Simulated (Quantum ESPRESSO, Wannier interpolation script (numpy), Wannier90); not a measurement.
# 2H MoFI monolayer: anomalous Hall and Nernst conductivities from Wannier functions, part 3 of 3

How large a transverse current does the Berry curvature of 2H MoFI monolayer drive, and how does it follow the filling?

Quantum ESPRESSO and Wannier90; PBE with U = 2 eV on Mo, plane waves, spinors with spin–orbit coupling; Wannier interpolation.

So far. Step 3 (Relaxation): Over 13 geometries the lattice constant goes from 3.502 to 3.732 Å and the thickness between the outer atoms from 3.14 to 3.11 Å; the total force ends at 0.0053 eV/Å. Step 4 (The state with spin–orbit coupling): The run ends ferromagnetic, in the typed pattern.

## (10) Berry-phase sums

Level of this step: Wannier interpolation of PBE+U plane-wave DFT on spinors with spin-orbit coupling, PseudoDojo norm-conserving fully relativistic potentials; rigid bands, intrinsic parts; majority spin along the axis (Wannier interpolation script (numpy)).

Now the model is summed over the zone. Several meshes show the convergence; the finer ones use the symmetry of the state to skip equivalent points.

A script takes Wannier90's subspace and gauge as they are, with no iterations of its own, and reads the exact spin matrices. Pairs of states closer than 0.02 eV are damped in the spin and orbital sums (the key broadening serves the optics alone). Meshes are rounded to multiples of the Wannier mesh, and the results are averaged over the point group, which imposes its zeros and equalities. The cell holds 16.1 Å along the normal, vacuum included. Logs give S/cm of that cell; tables and results give the sheet's conductance, and components with a current or field along the normal have no meaning. The axis is that of the majority spin, which the programs print as a positive magnetization.

berry.in

```
seed = w
model = wannier90
reduce_mesh = true
fermi_energy = -0.06996
temperature = 100
threads = 4
electrons = 20
moments = -0.000 0.000 2.730  -0.000 0.000 0.088  -0.000 0.000 -0.090
meshes = 52 52 1  108 108 1  164 164 1
outer_window = -23.66 19.06
frozen_window = -23.66 2.93
broadening = 0.05
plane = -0.5 -0.5 -0.0  1 0 0  0 1 0
plane_points = 61
node_window = 0.2
node_mesh = 14
filled_bands = 20
```

Started as:

```sh
> python berry.py berry.in
```

Log:

```text
Wannier interpolation of Berry-phase quantities

 bands 94, functions 28, k-points 16 (4 4 1), neighbours 8
 states in the outer window: 89 to 93; frozen: 25 to 28
 subspace: Omega_I = 30.6676 A^2 [...]; least singular value of the projections 1.17e-01; [...]; share on the trial orbitals 0.9261
 total spread 43.2792 A^2
   n      centre (A)                     spread (A^2)
   1   -0.0001    0.0000    8.7753     3.8883
   2   -0.0012    0.0007    8.7117     4.2293
   3    0.0000    0.0000    8.3417     1.1997
   4    0.0000    0.0000    8.1895     2.0994
   5    0.0000    0.0142    8.2948     1.2359
   6    0.0000   -0.0058    8.2109     1.8325
[...]
sums are averaged over 6 operations of the point group (3 with time reversal)
 Fermi level of the model for 20 electrons at 100 K: -0.0811 eV (-11 meV from the typed one)
 model ready after 1 s

 anomalous Hall conductivity at the Fermi level (S/cm)
   mesh            T = 0: yz          zx          xy    |  T: yz          zx          xy       seconds   points summed
   52   52    1          0.0         0.0      -695.9  |         0.0         0.0      -690.4       1.2      2704
  108  108    1          0.0         0.0      -691.7  |         0.0         0.0      -691.0       0.9      2176
  164  164    1          0.0         0.0      -688.4  |         0.0         0.0      -690.3       2.0      4816
 mesh 52 52 1: spin Hall z:xy x:yz y:zx     335.2       0.8     -13.3; orbital     252.4     -98.6      64.5; Nernst   0.000   0.000  -0.411
 mesh 108 108 1: spin Hall z:xy x:yz y:zx     335.5       0.8     -13.3; orbital     252.8     -98.6      64.4; Nernst   0.000   0.000  -0.415
 mesh 164 164 1: spin Hall z:xy x:yz y:zx     335.1       0.8     -13.3; orbital     252.3     -98.6      64.2; Nernst   0.000   0.000  -0.411
 largest part removed by the averaging on the shifted mesh 52 52 1 (noise of model and mesh): ahc 0, shc 0, ohc 0

 at the Fermi level, T = 100 K: states below 20.000, density of states 0.772 /eV a cell
 anomalous Nernst conductivity yz zx xy (A/(m K)):     0.000     0.000    -0.411
 plasma energies xx yy zz (eV):    0.663    0.663    0.000
 spin moment of the model (muB):    0.000    0.000    3.991
 orbital moment about the atoms (muB):   0.0000   0.0000  -0.4133
 spin Hall conductivity ((hbar/e) S/cm); rows current, columns field
   x        -6.2        0.0        0.0
             0.0        6.2        0.8
             0.0       13.3        0.0
   y         0.0        6.2       -0.8
             6.2        0.0        0.0
           -13.3        0.0        0.0
   z         0.0      335.1        0.0
          -335.1        0.0        0.0
             0.0        0.0        0.0
 orbital (atom-centred) Hall conductivity ((hbar/e) S/cm); rows current, columns field
   x        51.4        0.0        0.0
             0.0      -51.4      -98.6
             0.0      -64.2        0.0
   y         0.0      -51.4       98.6
           -51.4        0.0        0.0
            64.2        0.0        0.0
   z         0.0      252.3        0.0
          -252.3        0.0        0.0
             0.0        0.0        0.0
 Berry curvature dipole D_ab:   0.0000  -0.0008   0.0000   0.0008   0.0000   0.0000   0.0000   0.0000   0.0000

[...]
curvature map on 61 x 61 points: largest |Omega| x y z (A^2)        2.1        2.3       66.7

 touching points of neighbouring bands within 0.2 eV: 0 found (0 s; the search isn't exhaustive)
    k (fractional)              lower band  E-EF (eV)  Chern number

 hybrid Wannier centres of the lowest 20 bands of the model
   normal  place   least direct gap (eV)   Chern number
   b3      0.0          0.080                 -4

 done after 8 s
```

Run time: 8.1 s. Hardware: 4 threads of Arm Neoverse V1, shared host; peak memory 0.14 GiB.

The model follows the run's bands within 1.5 eV of the Fermi energy to 46 meV r.m.s. and 297 meV at worst, inside the 50 and 400 meV that were set as limits.

On the meshes from coarse to fine the Hall conductance at 100 K reads -2.871, -2.873 and -2.870 e²/h. The last step changes it by under 1 %, so at the Fermi energy the sum has settled for this model.

On the meshes from coarse to fine the spin Hall component z:xy at 100 K reads 1.394, 1.395 and 1.393 (hbar/e) e²/h. The last step changes it by under 1 %, so at the Fermi energy the sum has settled for this model.

Table of hybrid Wannier centre by k along the second vector; 7 of 20 lines; values in fraction of the first vector:

```
k along the second vector      1      2      3      4      5      6      7
                    0.000  0.001  0.014  0.166   0.29  0.299  0.306  0.324
                    0.050      0  0.012  0.164  0.287  0.299  0.303  0.323
                    0.100  0.012  0.164  0.278  0.299  0.301  0.309  0.323
                    0.150  0.012  0.106  0.233  0.269    0.3  0.303  0.322
                    0.200  0.002  0.014  0.172  0.268  0.299  0.306  0.323
                    0.250  0.002  0.012  0.125  0.268  0.299  0.309  0.325
                    0.300  0.001  0.011  0.091  0.267  0.297   0.31  0.326
                    0.350  0.001  0.009  0.062  0.264  0.296  0.312  0.325
                    0.400  0.001  0.005  0.038  0.259  0.294  0.312  0.324
                    0.450  0.001  0.021  0.253  0.292  0.312  0.323  0.326
                    0.500      0  0.009  0.242   0.29  0.307  0.315  0.325
                    0.550  0.003  0.219  0.286  0.296  0.313  0.324  0.328
                    0.600  0.001  0.167  0.275  0.293  0.303  0.314  0.327
                    0.650  0.001  0.077  0.206  0.277  0.294  0.311  0.326
                    0.700  0.001  0.034  0.113   0.27  0.294   0.31  0.325
                    0.750  0.001  0.022  0.073  0.262  0.294  0.307  0.324
                    0.800  0.013  0.049  0.249  0.294  0.304  0.322  0.323
                    0.850  0.005  0.033   0.23  0.294  0.301  0.316  0.322
                    0.900  0.002  0.023  0.205  0.294  0.298  0.311  0.323
                    0.950  0.001  0.017  0.181  0.293  0.298  0.308  0.323
                    1.000  0.001  0.014  0.166   0.29  0.299  0.306  0.324
```

The lowest 20 bands of the model come within 80 meV of the next, too close against the model's miss for its index to be trusted.

T = 100 K, mesh [164, 164, 1]. The anomalous Hall conductivity, xy by shift of the Fermi energy, zero at the neutral filling:

shift of the Fermi energy (eV), anomalous Hall conductivity, xy (e²/h) and a bar from the least value:
```
    -1.50       0.31 #########################
    -1.40       0.17 ########################
    -1.35       0.10 ########################
    -1.25       0.05 #######################
    -1.20       0.10 ########################
    -1.10       0.57 ###########################
    -1.00       0.72 ############################
    -0.95       0.72 ############################
    -0.85       0.96 ##############################
    -0.75       0.07 #######################
    -0.70      -0.42 ####################
    -0.60      -0.73 #################
    -0.55      -0.77 #################
    -0.45      -0.85 ################
    -0.35      -1.02 ###############
    -0.30      -1.12 ##############
    -0.20      -1.66 ##########
    -0.10      -2.78 ##
    -0.05      -3.06 
     0.00      -2.87 #
     0.05      -2.59 ####
     0.10      -2.48 ####
     0.20      -2.36 #####
     0.30      -1.08 ###############
     0.35      -0.50 ###################
     0.45      -0.08 ######################
     0.55       0.00 #######################
     0.60       0.00 #######################
     0.70       0.00 #######################
     0.75       0.00 #######################
     0.85       0.00 #######################
     0.95       0.00 #######################
     1.00       0.01 #######################
     1.10       0.02 #######################
     1.20       0.03 #######################
     1.25       0.04 #######################
     1.35       0.06 #######################
     1.40       0.08 #######################
     1.50       0.18 ########################
```

T = 100 K, mesh [164, 164, 1]. Spin Hall conductivity, z:xy against shift of the Fermi energy, zero at the neutral filling:

shift of the Fermi energy (eV), spin Hall conductivity, z:xy ((hbar/e) e²/h) and a bar from the least value:
```
    -1.50       0.09 ########
    -1.40       0.05 ########
    -1.35       0.05 ########
    -1.25       0.02 #######
    -1.20      -0.01 #######
    -1.10      -0.24 ###
    -1.00      -0.31 ##
    -0.95      -0.31 ##
    -0.85      -0.44 
    -0.75       0.00 #######
    -0.70       0.24 ###########
    -0.60       0.39 #############
    -0.55       0.40 #############
    -0.45       0.44 ##############
    -0.35       0.52 ###############
    -0.30       0.57 ################
    -0.20       0.83 ####################
    -0.10       1.37 ############################
    -0.05       1.50 ##############################
     0.00       1.39 ############################
     0.05       1.25 ##########################
     0.10       1.19 #########################
     0.20       1.12 ########################
     0.30       0.51 ###############
     0.35       0.24 ###########
     0.45       0.05 ########
     0.55       0.03 #######
     0.60       0.03 #######
     0.70       0.03 #######
     0.75       0.03 #######
     0.85       0.03 #######
     0.95       0.03 #######
     1.00       0.03 #######
     1.10       0.03 #######
     1.20       0.03 #######
     1.25       0.03 #######
     1.35       0.01 #######
     1.40       0.00 #######
     1.50      -0.04 ######
```

Sign(Ω) log10(1 + |Ω|/Å²), Ω along z of the filled states over k along [1.0, 0.0, 0.0] and k along [0.0, 1.0, 0.0].

Ten even steps from '0' (-0.27) to '9' (1.64), each cell a mean:
```
233443222334432225786545677532
323333221223333235776422356764
643333222222333335775321124677
875333333333333345786420001357
787543333444433345787531001136
689854334455544344699753222235
689246544556655445743886544456
889522665556665555721698877777
777666766555555555677666777777
444444455554433445555444444444
223333344555421134554433333322
233333334556541024565443333332
444333334456654334566544333334
455433223455665545566654332234
466653222344555555555554332223
357864222233444455655444332222
246436322222333445665433332222
345301543322233345746543332223
457300056543333345632654333334
467743348765433345773586433334
456665456665433345789998754333
234544323445432235787667876422
```
Columns: k along [1.0, 0.0, 0.0] from -0.5 to 0.5; rows upwards: k along [0.0, 1.0, 0.0] from -0.5 to 0.5.

## (11) By hand

The log gives -690.3 S/cm for a cell 16.11 Å high. A sheet's conductance is that value times the height: -690.3 S/cm × 16.11×10⁻⁸ cm = -11.120×10⁻⁵ S. One quantum is e²/h = 3.874×10⁻⁵ S, so the sheet carries -2.870 e²/h, whatever the vacuum.

## (12) Summary of results

* state: ferromagnetic
* anomalous Hall conductivity at 100 K, σ_xy: -2.87 e²/h
* anomalous Nernst conductivity at 100 K: -0.66 nA/K, in doubt
* spin Hall conductivity z:xy (spin:current,field) at 100 K: 1.393 (hbar/e) e²/h
* Wannier functions: 28, miss along the path 46 meV r.m.s. near the Fermi energy

In words: At 100 K the intrinsic Hall conductivity of the sheet is -2.87 e²/h. The spin Hall conductivity z:xy is 1.39 (hbar/e) e²/h. Within ±1.0 eV this spin Hall component is largest in size, about 1.5, with the Fermi energy shifted by -0.05 eV, and it changes sign in that range; away from zero shift the mesh wasn't checked. In doubt: the Nernst value (not checked against a second model). A shift of the Fermi energy by ±0.1 eV moves the largest component between -3.06 and -2.48 e²/h. The curvature on the map reaches about 67 Å². In the results only the spin Hall component with the spin along the moments is given; where spin–orbit splittings are small, it also hangs on the damping of close pairs (0.02 eV here). Only the intrinsic part is computed; wherever there are carriers, scattering adds side-jump and skew parts of either sign. The typed magnetic state was kept; it was not shown to be the lowest, and a real sample may order otherwise.

[Logs and program files are shortened in this print: banners, set-up blocks, solver, clock and traceback lines can be left out without a mark of their own.]

[Logs are printed without paths, hosts, clocks, repeated set-up lines and the standing remarks that a program may print on its own settings, such as how far it seeks lower states.]

[Hosts, paths, dates, database ids (printed as entryN), source tags and the programs' standing remarks are cut or masked in the printed files.]

[Where a cell is said to come from a database of computed structures, the database is the Materials Project.]

[Lattice constants of own cells that a recipe calls measured were typed without a cited source.]

[This study's Quantum ESPRESSO runs used version 7.5.]
